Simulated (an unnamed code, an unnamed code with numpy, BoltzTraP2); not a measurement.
# Strain and the band edges of LuAsN2 (invented, started as alpha-NaFeO2), part 2 of 2

Wanted: volume and shear deformation potentials of LuAsN2 (invented, started as alpha-NaFeO2), with elastic constants from the same runs. The cell was relaxed beforehand at this level; its volume lies 12.2 % over that of the starting entry.

unnamed code; DFT PBE, scalar-relativistic, plane waves, PAW.

So far. Step 5 (Strained cell: uniform, -0.5 %): The pressure is 2.52 GPa.

### 9. Strained cell: along z, -0.5 %

The same strain reversed: the difference of the two runs gives the linear term.

File input.yaml:

```yaml
crystal:
  lattice:
    - [1.6674192502, 0.9626847803, 5.3880244799]
    - [-1.6674192502, 0.9626847803, 5.3880244799]
    - [0.0, -1.9253700785, 5.3880243883]
  atoms:
    - { symbol: As, position: [1.0, 0.0, 0.0] }
    - { symbol: Lu, position: [0.5, 0.5, 0.5] }
    - { symbol: "N", position: [0.2480720125, 0.2480720125, 0.2480720125] }
    - { symbol: "N", position: [0.7519279875, 0.7519279875, 0.7519279875] }
kpoints:
  mp_grid: { grid: [9, 9, 9] }
hamiltonian:
  xc: pbe
scf:
  occupations: { method: gaussian, width: 0.01 }
  n_extra_bands: 7
output:
  forces: true
  stress: true
  eigenvalues: true
  eigenstates:
    kpoints:
      - [0.5, 0.5, 0.5]
      - [0.0, 0.5, 0.5]
      - [0.5, 0.0, 0.5]
      - [0.5, 0.5, 0.0]
      - [0.5, 0.5, 0.5]
  write_potential: true
  volumetric_format: npy
relax:
  adjacent_minimum: "off"
  f_tol: 0.002
  max_steps: 30
```

Started as:

```console
dft run input.yaml --threads 2 --pin off --max-ram 5120MiB --backend cpu --events-out ev --progress --plain --runs-dir out
```

Numbers of over 12 decimals in the logs are rounded to 6 here.

Log:

```text
[...]
Crystal: 4 atoms, lattice volume = 51.893 Å³
Basis set: ecut = 420 eV, 1033 PW (Γ), FFT grids on a1−a2, a2, −a2+a3, exchange–correlation on 48×80×48 points (8 copies of the dense FFT grid, shifted against one another)
Bands: 32, of which v1, the nominal top of the filled ones, is band 25 counted from 1 (24 counted from 0)
Symmetry: 12 space group operations
[...]
--- Relaxed structure (2 steps of the walk, 2 accepted, 0 SCFs on fresh bases) ---
  F+E_penalty+E_count = -20357.84738538 eV   max|allowed force component| = 1.112e-3 eV/Å
  atoms:
    - { symbol: As, position: [1.0, 5.551115123125783e-17, -5.551115123125783e-17] }
    - { symbol: Lu, position: [0.5, 0.5, 0.500000] }
    - { symbol: N, position: [0.248090, 0.248090, 0.248090] }
    - { symbol: N, position: [0.751910, 0.751910, 0.751910] }
[key lines of the parts left out:]
SCF converged after 6 iterations
Free energy (F): -20357.847385 eV
Fermi energy:    15.351678 eV
P = ⅓ Tr σ = 0.8660 GPa (8.660 kbar)
```

Wall time 9.8 s (2 threads of Arm Neoverse V2, shared host); peak memory 0.43 GiB.

From the run's Fermi level; bands 1 to 25 are filled. Levels at the listed points:

| k1 | k2 | k3 | band 23 (eV) | band 24 (eV) | band 25 (eV) | band 26 (eV) | band 27 (eV) | band 28 (eV) |
| --- | --- | --- | --- | --- | --- | --- | --- | --- |
| 0.5 | 0.5 | 0.5 | -1.618 | -1.618 | -0.0882 | 0.1026 | 1.719 | 1.719 |
| 0 | 0.5 | 0.5 | -3.261 | -3.125 | -2.941 | 0.7732 | 1.772 | 3.457 |
| 0.5 | 0 | 0.5 | -3.261 | -3.125 | -2.941 | 0.7732 | 1.772 | 3.457 |
| 0.5 | 0.5 | 0 | -3.261 | -3.125 | -2.941 | 0.7732 | 1.772 | 3.457 |
| 0.5 | 0.5 | 0.5 | -1.618 | -1.618 | -0.0882 | 0.1026 | 1.719 | 1.719 |

### 10. Deformation potentials

Levels of different cells share no zero. Differences between bands need none; single edges are taken against a deep semicore band.

This step: DFT PBE, scalar-relativistic, plane waves, PAW (unnamed code with numpy post-processing).

This step gave:

```yaml
modulus_for_uniform_scaling_voigt: 162.5 GPa
conduction_volume_potential: -1.211 eV, from the deepest semicore band
valence_volume_potential: -0.169 eV, from the deepest semicore band
longitudinal_constants: 292.4, 292.4, 316.2 GPa, along x, y and z of the run's Cartesian frame, ions relaxed
effective_acoustic_potentials: 5.44, 1.33 eV, electrons and holes, as the scattering model takes them: the volume part, with a shear part where a uniaxial potential or b and d were obtained; below cubic symmetry the r.m.s. over the strain directions that were run, each counted once
bulk_modulus: 161.9 GPa
volume_deformation_potential_of_the_gap: -1.043 eV, dE_gap/dlnV
pressure_coefficient_of_the_gap: 8.7 meV/GPa
```

Central differences at +-0.005; hydro per unit volume strain; mean over a degenerate set; potential at the nuclei: smooth potential under a Gaussian of 0.2 Å, mean over atoms; neither reference gives absolute potentials. Deformation, by row:

| strain | band | point | kx (Å⁻¹) | ky (Å⁻¹) | kz (Å⁻¹) | dE/d(strain), from the electrostatic potential at the nuclei (eV) | the same from the deepest semicore band (eV) | lowest branch less the mean (eV) | highest branch less the mean (eV) |
| --- | --- | --- | --- | --- | --- | --- | --- | --- | --- |
| hydro | conduction | T | 0 | 0 | -0.58 | - | -1.211 | - | - |
| hydro | conduction | F | 0.942 | 0.544 | -0.387 | - | 5.434 | - | - |
| hydro | valence | T | 0 | 0 | -0.58 | - | -0.169 | - | - |
| xx | conduction | T | 0 | 0 | -0.58 | - | -4.836 | - | - |
| xx | conduction | F | 0.942 | 0.544 | -0.387 | - | 6.532 | - | - |
| xx | conduction | F | 0 | -1.088 | -0.387 | - | 3.982 | - | - |
| xx | valence | T | 0 | 0 | -0.58 | - | -1.054 | - | - |
| zz | conduction | T | 0 | 0 | -0.58 | - | 5.977 | - | - |
| zz | conduction | F | 0.942 | 0.544 | -0.387 | - | 4.978 | - | - |
| zz | valence | T | 0 | 0 | -0.58 | - | 1.56 | - | - |

One per cent more volume, by uniform scaling, moves the gap of 0.21 eV by -10 meV.

### 11. Summary of results

| Quantity | Value |
| --- | --- |
| modulus for uniform scaling (Voigt) | 162.5 GPa |
| conduction volume potential | -1.211 eV, from the deepest semicore band |
| valence volume potential | -0.169 eV, from the deepest semicore band |
| longitudinal constants | 292.4, 292.4, 316.2 GPa, along x, y and z of the run's Cartesian frame, ions relaxed |
| effective acoustic potentials | 5.44, 1.33 eV, electrons and holes, as the scattering model takes them: the volume part, with a shear part where a uniaxial potential or b and d were obtained; below cubic symmetry the r.m.s. over the strain directions that were run, each counted once |
| bulk modulus | 161.9 GPa |
| volume deformation potential of the gap | -1.043 eV, dE_gap/dlnV |
| pressure coefficient of the gap | 8.7 meV/GPa |

The gap changes by -1.04 eV per unit of uniform volume strain, and by 9 meV per GPa of hydrostatic pressure. Uniform shrinking of the cell opens the gap. Pressure strains the axes unevenly, so the pressure coefficient follows from the strain along each axis and is not the volume potential over the bulk modulus. Differences between bands need no reference. Shifts of a single edge depend on the reference, and the one used here is not absolute. Spin–orbit coupling is left out, which can shift and split bands of the heavier elements. The structure was built on a prototype and is not known to exist; its stability against other structures was not tested. A zone-centre mode is imaginary: this structure is unstable and would distort. Below cubic symmetry pressure strains the axes unequally, so the pressure coefficient is built from the potentials along the axes and differs from −a/B.

[Launcher and loader lines and one remark on files are left out of these logs.]

[Logs are printed without paths, hosts, clocks, repeated set-up lines and the standing remarks that a program may print on its own settings, such as how far it seeks lower states.]

[Hosts, paths, dates, database ids (printed as entryN), source tags and the programs' standing remarks are cut or masked in the printed files.]
